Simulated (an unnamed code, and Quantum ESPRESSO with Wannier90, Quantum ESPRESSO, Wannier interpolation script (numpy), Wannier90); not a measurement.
# free-standing triangular Os monolayer, spacing 2.603 A in the unnamed code and in Quantum ESPRESSO with Wannier90

The same cell of free-standing triangular Os monolayer, spacing 2.603 A goes through two programs. Which numbers are robust?

Program: unnamed code, and Quantum ESPRESSO with Wannier90. Level of theory: PBE, plane waves, spinors with spin–orbit coupling; Wannier interpolation. Results are calculated unless marked as measured.

### Step 1. The starting structure

The cell holds 1 atom: 1 Os. Cell: a = 2.603 Å, b = 2.603 Å, c = 14.000 Å, α = 90.0°, β = 90.0°, γ = 120.0°. model lattice. Vacuum lies along c.

 

### Step 2. Self-consistent run, the unnamed code

Without spin–orbit coupling the anomalous Hall conductivity of a collinear magnet vanishes, so the run uses two-component states. It also sets the energy scale for the windows of the Wannier step. With the coupling on, the direction of the moments lowers the symmetry and decides which components may be finite. A path through the zone is solved too, as a test for the model.

Starting order: parallel moments, majority spin along (0.00, 0.00, 1.00).

Contents of input.yaml:

```yaml
crystal:
  lattice:
    - [2.603, 0.0, 0.0]
    - [-1.3015, 2.254264, 0.0]
    - [0.0, 0.0, 14.0]
  atoms:
    - { symbol: Os, position: [0.0, 0.0, 0.5], spin: 1.0, spin_axis: [0.0, 0.0, 1.0] }
kpoints:
  mp_grid: { grid: [9, 9, 1] }
  band_path:
    path:
      - [0.0, 0.0, 0.0]
      - [0.5000000105, -1.4e-08, 0.0]
      - [0.3333333403, 0.3333333124, 0.0]
      - [0.0, 0.0, 0.0]
    npoints: 15
scf:
  occupations: { method: fermi_dirac, width: 0.05 }
  n_extra_bands: 12
  max_iter: 120
hamiltonian:
  xc: pbe
  pseudopotentials: { kind: nc_fr }
magnetization:
  noncollinear: true
  spin_orbit: true
basis:
  ecutwfc: 810.0
output:
  write_bands: true
  eigenvalues: true
checkpoint:
  write: ck
```

Launch:

```console
$ dft run input.yaml --threads 2 --pin off --max-ram 6144MiB --backend cpu --events-out ev --progress --plain --runs-dir out
```

Numbers of over 12 decimals in the logs are rounded to 6 here.

Output:

```text
Warning: basis.ecutwfc = 810 eV is below the records' recommended 1006.821291 eV, and the density's cutoff is lower with it unless basis.ecutrho_ratio is high enough to keep the records' density cutoff: compare with a run at a higher cutoff
scf.n_extra_bands = 12 over 16 filled bands (N_el = 16.0): the run solves 28 bands
Engine: dft, aarch64-unknown-linux-gnu
Pseudopotentials: kind: nc_fr
[...]
k-point 0: bands = [... 12 lower, -2.7582, -2.5284, -2.0875, -1.8291, 0.2081, 0.4943, 0.8897, 1.3140, ... 8 higher]
  k-point 1: bands = [... 12 lower, -2.8982, -2.3369, -1.8530, -1.5970, -0.9612, -0.6562, 1.0019, 1.4386, ... 8 higher]
  k-point 2: bands = [... 12 lower, -2.6506, -2.5932, -2.0362, -1.5257, -0.5498, -0.3030, 0.7208, 1.1271, ... 8 higher]
  k-point 11: bands = [... 12 lower, -2.8255, -2.8095, -2.4640, -2.2283, -0.6432, 0.3668, 7.5538, 7.8649, ... 8 higher]
[key lines of the parts left out:]
SCF converged after 24 iterations
Magnetization: |M| = 0.7207 μB,  M = (+0.0000, +0.0000, +0.7207) μB
Free energy (F): -2756.210557 eV
Fermi energy:    -0.582961 eV
```

Elapsed: 33 s, on 2 threads of Arm Neoverse V2, shared host; peak memory 0.58 GiB.

Numbers from this step:

| Item | Value |
| --- | --- |
| Fermi energy | -0.5830 eV |
| magnetization | 0.7207 μB |

The run ends ferromagnetic, in the typed pattern.

The cutoff lies under the one recommended for these potentials, to save time; total energies need not be converged at it.

### Step 3. The Wannier set

Hall sums need up to millions of k-points, far too many to solve directly. Wannier functions carry the Hamiltonian from a coarse mesh to any point. States in the frozen window are kept exactly on the mesh, and the wide outer window gives the s and p orbitals states to project on.

Trial orbitals: Os 6s, Os 6p and Os 5d (18 spinor functions). The windows are counted from the Fermi energy of the run before: outer to 38.0 eV above it, frozen to 3.0 eV.

input.yaml, the sections that differ from step 2:

```yaml
kpoints:
  mp_grid: { grid: [9, 9, 1] }
checkpoint:
  read: ck
  post_process_only: true
output:
  wannier:
    kmesh: [6, 6, 1]
    projections:
      - { species: Os, l: s, shell: 6 }
      - { species: Os, l: p, shell: 6 }
      - { species: Os, l: d, shell: 5 }
    seedname: w
    disentanglement: { window: [-8.48, 37.42], frozen_window: [-8.48, 2.42] }
# crystal, scf, hamiltonian, magnetization, basis: as in step 2
```

Output:

```text
[...]
Os: the file doesn't list 6p, so it is added from the neutral free atom
[...]
Crystal: 1 atoms, lattice volume = 82.150 Å³
Basis set: ecut = 810 eV, 4229 PW (Γ)
Bands: 28, of which v1, the nominal top of the filled ones, is band 16 counted from 1 (15 counted from 0)
Symmetry: 12 space group operations + 12 with time reversal
[...]
k-points: 12 of 81 (time reversal used)
[...]
--- Band table (eV; the first three rows and the last of 12) ---
  k-point 0: bands = [... 12 lower, -2.7582, -2.5284, -2.0875, -1.8291, 0.2081, 0.4943, 0.8897, 1.3140, ... 8 higher]
  k-point 1: bands = [... 12 lower, -2.8982, -2.3369, -1.8530, -1.5970, -0.9612, -0.6562, 1.0019, 1.4386, ... 8 higher]
  k-point 2: bands = [... 12 lower, -2.6506, -2.5932, -2.0362, -1.5257, -0.5498, -0.3030, 0.7208, 1.1271, ... 8 higher]
  k-point 11: bands = [... 12 lower, -2.8255, -2.8095, -2.4640, -2.2283, -0.6432, 0.3668, 7.5538, 7.8649, ... 8 higher]
[key lines of the parts left out:]
Magnetization: |M| = 0.7207 μB,  M = (+0.0000, -0.0000, +0.7207) μB
Free energy (F): -2756.210557 eV
Fermi energy:    -0.582961 eV
```

Elapsed: 80 s, on 2 threads; peak memory 0.91 GiB; 2.6 min of CPU time.

The run warns that some states missed the solver's threshold; the test on the path below shows whether that reached the model.

The run wrote the overlaps, projections and energies for the next step.

### Step 4. Berry-phase sums

The Berry curvature peaks sharply where spin–orbit coupling splits states near the Fermi energy, so the sum is repeated on finer meshes, and a temperature smooths the occupation step.

A script picks the subspace from the projections, lowers the spread by a short descent, and takes spin and orbital operators from the orthonormalised projections. Pairs of states closer than 0.02 eV are damped in the spin and orbital sums (the key broadening serves the optics alone). Meshes are rounded to multiples of the Wannier mesh, and the results are averaged over the point group, which imposes its zeros and equalities. The tops of the windows are set anew from the energies on the Wannier mesh. The cell holds 14.0 Å along the normal, vacuum included. Logs give S/cm of that cell; tables and results give the sheet's conductance, and components with a current or field along the normal have no meaning. The axis is that of the majority spin, which the programs print as a positive magnetization.

Contents of berry.in:

```
seed = w
model = projections
fermi_energy = -0.58296
temperature = 100
threads = 2
electrons = 8
moments = -0.000 -0.000 0.511
meshes = 72 72 1  156 156 1  234 234 1
reduce_mesh = true
outer_window = -8.48 37.05
frozen_window = -8.48 2.42
subspace_iterations = 15
spread_steps = 150
start = atomic
broadening = 0.1
plane = -0.5 -0.5 -0.0  1 0 0  0 1 0
plane_points = 61
node_window = 0.2
node_mesh = 14
tight_binding_limit = true
bands_file = bands.tsv
path = 0 0 0  0.50000001 -1.4e-08 0  0.33333334 0.33333331 0  0 0 0
check_window = 1.5
```

Launch:

```console
$ python berry.py berry.in
```

Output:

```text
Wannier interpolation of Berry-phase quantities

 bands 102, functions 18, k-points 36 (6 6 1), neighbours 8
 states in the outer window: 85 to 93; frozen: 10 to 14
 subspace: Omega_I = 16.3965 A^2 after 15 iterations; least singular value of the projections 4.80e-02; spread descent 150 steps; share on the trial orbitals 0.9363
 total spread 20.5141 A^2
   n      centre (A)                     spread (A^2)
   1    0.2070   -0.4337    6.3690     1.1996
   2   -0.2284   -0.4440    7.6077     1.2252
   3    0.3361   -0.3844    7.5707     1.2342
   4   -0.2429   -0.4381    6.3972     1.2271
   5   -0.1483   -0.1560    6.9420     1.0414
   6    0.5049    0.0002    7.5565     1.2338
[...]
sums are averaged over 24 operations of the point group (12 with time reversal)
 Fermi level of the model for 8 electrons at 100 K: -0.4967 eV (+86 meV from the typed one)

 bands on the path within 1.5 eV of the Fermi level: miss against the run's own, r.m.s. 23.5 meV, largest 118 meV (400 levels)
 model ready after 4 s

 anomalous Hall conductivity at the Fermi level (S/cm)
   mesh            T = 0: yz          zx          xy    |  T: yz          zx          xy       seconds   points summed
   72   72    1          0.0         0.0        26.9  |         0.0         0.0        34.2       1.2      5184
  156  156    1          0.0         0.0        67.6  |         0.0         0.0        78.0       0.6      2520
  234  234    1          0.0         0.0        75.2  |         0.0         0.0        78.9       1.2      5292
 mesh 72 72 1: spin Hall z:xy x:yz y:zx     195.8       9.6      49.8; orbital    1401.8    -111.8     674.8; Nernst   0.000   0.000   0.520
 mesh 156 156 1: spin Hall z:xy x:yz y:zx     211.0       9.1      54.4; orbital    1409.8    -111.8     689.9; Nernst   0.000   0.000   0.399
 mesh 234 234 1: spin Hall z:xy x:yz y:zx     211.8       9.0      54.6; orbital    1406.1    -111.7     673.4; Nernst   0.000   0.000   0.720
 without the off-diagonal position elements, mesh 156 156 1, at T:         0.0         0.0        76.5
 largest part removed by the averaging on the shifted mesh 72 72 1 (noise of model and mesh): ahc 0, shc 68, ohc 155

 at the Fermi level, T = 100 K: states below 8.000, density of states 1.353 /eV a cell
 anomalous Nernst conductivity yz zx xy (A/(m K)):     0.000     0.000     0.720
 plasma energies xx yy zz (eV):    5.498    5.498    0.000
 spin moment of the model (muB):    0.000    0.000    0.678
 orbital moment about the atoms (muB):   0.0000   0.0000   0.0461
 spin Hall conductivity ((hbar/e) S/cm); rows current, columns field
   x         0.0        0.0        0.0
             0.0        0.0        9.0
             0.0      -54.6        0.0
   y         0.0        0.0       -9.0
             0.0        0.0        0.0
            54.6        0.0        0.0
   z         0.0      211.8        0.0
          -211.8        0.0        0.0
             0.0        0.0        0.0
 orbital (atom-centred) Hall conductivity ((hbar/e) S/cm); rows current, columns field
   x         0.0        0.0        0.0
             0.0        0.0     -111.7
             0.0     -673.4        0.0
   y         0.0        0.0      111.7
             0.0        0.0        0.0
           673.4        0.0        0.0
   z         0.0     1406.1        0.0
         -1406.1        0.0        0.0
             0.0        0.0        0.0
[...]
curvature map on 61 x 61 points: largest |Omega| x y z (A^2)        0.0        0.0       57.3

 touching points of neighbouring bands within 0.2 eV: 0 found (0 s; the search isn't exhaustive)
    k (fractional)              lower band  E-EF (eV)  Chern number

 done after 8 s
```

It took 8.2 s on 2 threads; peak memory 0.27 GiB.

Counting electrons on the dense mesh moves the Fermi energy by +86 meV from the typed one; the mesh and smearing of the self-consistent run and the miss of the model all enter. All sums of the script use the moved value.

The model follows the run's bands within 1.5 eV of the Fermi energy to 24 meV r.m.s. and 118 meV at worst, inside the 50 and 400 meV that were set as limits.

On the meshes from coarse to fine the Hall conductance at 100 K reads 0.124, 0.282 and 0.285 e²/h. The last step changes it by about 1 %.

On the meshes from coarse to fine the spin Hall component z:xy at 100 K reads 0.708, 0.763 and 0.765 (hbar/e) e²/h. The last step changes it by under 1 %, so at the Fermi energy the sum has settled for this model.

T = 100 K, mesh [234, 234, 1]. The anomalous Hall conductivity, xy by shift of the Fermi energy, zero at the neutral filling:

```
shift of the Fermi energy (eV)  anomalous Hall conductivity, xy (e²/h)
                         -1.50                                  -0.687
                         -1.40                                  -0.967
                         -1.35                                   -1.11
                         -1.25                                   -1.38
                         -1.20                                   -1.58
                         -1.10                                   -1.68
                         -1.00                                   -2.05
                         -0.95                                   -1.62
                         -0.85                                  -0.297
                         -0.75                                   0.014
                         -0.70                                   0.734
                         -0.60                                    1.76
                         -0.55                                    2.00
                         -0.45                                    2.14
                         -0.35                                    2.07
                         -0.30                                    2.23
                         -0.20                                    2.59
                         -0.10                                    1.66
                         -0.05                                    0.89
                          0.00                                   0.285
                          0.05                                  -0.046
                          0.10                                  -0.351
                          0.20                                  -0.642
                          0.30                                  -0.741
                          0.35                                  -0.504
                          0.45                                   -0.69
                          0.55                                  -0.762
                          0.60                                   -1.09
                          0.70                                   -1.06
                          0.75                                   -1.04
                          0.85                                   0.224
                          0.95                                    1.06
                          1.00                                   0.679
                          1.10                                   -1.14
                          1.20                                   -1.77
                          1.25                                   -1.92
                          1.35                                   -1.32
                          1.40                                   -1.06
                          1.50                                  -0.966
```

T = 100 K, mesh [234, 234, 1]. Spin Hall conductivity, z:xy against shift of the Fermi energy, zero at the neutral filling:

```
shift of the Fermi energy (eV)  spin Hall conductivity, z:xy ((hbar/e) e²/h)
                         -1.50                                        -0.797
                         -1.35                                        -0.587
                         -1.20                                        -0.177
                         -1.05                                         0.216
                         -0.95                                         0.334
                         -0.80                                         0.172
                         -0.65                                         0.134
                         -0.50                                         0.385
                         -0.35                                         0.932
                         -0.20                                          1.62
                         -0.05                                          1.01
                          0.00                                         0.765
                          0.05                                          0.63
                          0.20                                         0.391
                          0.35                                         0.249
                          0.50                                         0.039
                          0.65                                        -0.338
                          0.80                                         -0.74
                          0.95                                        -0.214
                          1.05                                        -0.078
                          1.20                                        -0.019
                          1.35                                        -0.009
                          1.50                                         0.136
```

### Step 5. The state with spin–orbit coupling, Quantum ESPRESSO

The second program starts from the same cell and the same pattern of moments (typed as fractions of the valence charge, somewhat larger).

Starting order: parallel moments, majority spin along (0.00, 0.00, 1.00).

Contents of scf.in:

```
&control
  calculation = 'scf', prefix = 'w', outdir = './tmp', pseudo_dir = './pseudo'
/
&system
  ibrav = 0, nat = 1, ntyp = 1
  ecutwfc = 63
  occupations = 'smearing', smearing = 'fd', degauss = 0.003675
  nbnd = 29
  noncolin = .true., lspinorb = .true.
  starting_magnetization(1) = 0.094, angle1(1) = 0.0000, angle2(1) = 0.0000
/
&electrons
  conv_thr = 1e-09, mixing_beta = 0.4, mixing_mode = 'plain', electron_maxstep = 100
/
CELL_PARAMETERS angstrom
 2.60300000 0.00000000 0.00000000
 -1.30150000 2.25426400 0.00000000
 0.00000000 0.00000000 14.00000000
ATOMIC_SPECIES
 Os 1.0 Os.upf
ATOMIC_POSITIONS crystal
 Os 0.00000000 0.00000000 0.50000000
K_POINTS automatic
 9 9 1 0 0 0
```

Launch:

```console
$ OMP_NUM_THREADS=1 mpirun -n 2 pw.x -nk 2 -in scf.in > scf.out
```

Output:

```text
[excerpt: banner, timings and solver notes left out]
Program PWSCF v.7.5 starts
     bravais-lattice index     =            0
     lattice parameter (alat)  =       4.9190  a.u.
     unit-cell volume          =     554.3749 (a.u.)^3
     number of atoms/cell      =            1
     number of atomic types    =            1
     number of electrons       =        16.00
     number of Kohn-Sham states=           29
[...]
Called by *egterg:
     Called by h_psi:
     General routines
     Parallel routines
=------------------------------------------------------------------------------=
   JOB DONE.
=------------------------------------------------------------------------------=
=------------------------------------------------------------------------------=
   JOB DONE.
=------------------------------------------------------------------------------=
[key lines of the parts left out:]
total magnetization       =    -0.00    -0.00     0.69 Bohr mag/cell
!    total energy              =    -202.57893357 Ry
the Fermi energy is    -0.5761 ev
convergence has been achieved in  13 iterations
```

Read from the output:

| Quantity | Value |
| --- | --- |
| Fermi energy | -0.5761 eV |
| magnetization | 0, 0, 0.69 μB |
| absolute magnetization | 0.7 μB |

The run ends ferromagnetic, in the typed pattern.

### Step 6. Non-self-consistent run

This interface needs every point of a uniform mesh, without symmetry, and many empty states for the outer window.

Contents of nscf.in:

```
&control
  calculation = 'nscf', prefix = 'w', outdir = './tmp', pseudo_dir = './pseudo', verbosity = 'low'
/
&system
  ibrav = 0, nat = 1, ntyp = 1
  ecutwfc = 63
  occupations = 'smearing', smearing = 'fd', degauss = 0.003675
  nbnd = 89
  noncolin = .true., lspinorb = .true.
  starting_magnetization(1) = 0.094, angle1(1) = 0.0000, angle2(1) = 0.0000
  nosym = .true., noinv = .true.
/
&electrons
  conv_thr = 1e-09, mixing_beta = 0.4, mixing_mode = 'plain', electron_maxstep = 100, diago_full_acc = .true.
/
CELL_PARAMETERS angstrom
 2.60300000 0.00000000 0.00000000
 -1.30150000 2.25426400 0.00000000
 0.00000000 0.00000000 14.00000000
ATOMIC_SPECIES
 Os 1.0 Os.upf
ATOMIC_POSITIONS crystal
 Os 0.00000000 0.00000000 0.50000000
K_POINTS crystal
36
 0.0000000000 0.0000000000 0.0000000000 0.02777778
 0.0000000000 0.1666666667 0.0000000000 0.02777778
 0.0000000000 0.3333333333 0.0000000000 0.02777778
 ... (the rest of the uniform mesh)
```

Launch:

```console
$ OMP_NUM_THREADS=1 mpirun -n 2 pw.x -nk 2 -in nscf.in > nscf.out
```

Output:

```text
[excerpt: banner, timings and solver notes left out]
[banner, memory and clock lines left out]
     bravais-lattice index     =            0
     lattice parameter (alat)  =       4.9190  a.u.
     unit-cell volume          =     554.3749 (a.u.)^3
     number of atoms/cell      =            1
     number of atomic types    =            1
     number of electrons       =        16.00
     number of Kohn-Sham states=           89
     kinetic-energy cutoff     =      63.0000  Ry
     charge density cutoff     =     252.0000  Ry
[...]
23.7233  23.7645  24.3861  24.4568  25.0034  25.1307  25.7642  25.8126
    27.1375  27.1799  27.3438  27.4175  28.1053  28.1488  28.2996  28.4836
    30.1207  30.1381  30.2194  30.2692  31.7427  31.8158  31.9435  31.9465
    33.1206  33.3219  33.4677  33.4947  33.7420  33.8413  34.3853  34.4585
    34.6655
     the Fermi energy is    -0.7822 ev
     (compare with:    -0.5761 eV, computed in scf)
     XML data file, pseudopotentials, collected wavefunctions
```

(Part 1 of 2 ends here.)

[Logs and program files are shortened in this print: banners, set-up blocks, solver, clock and traceback lines can be left out without a mark of their own.]

[Logs are printed without paths, hosts, clocks, repeated set-up lines and the standing remarks that a program may print on its own settings, such as how far it seeks lower states.]

[Hosts, paths, dates, database ids (printed as entryN), source tags and the programs' standing remarks are cut or masked in the printed files.]

[Where a cell is said to come from a database of computed structures, the database is the Materials Project.]

[Lattice constants of own cells that a recipe calls measured were typed without a cited source.]
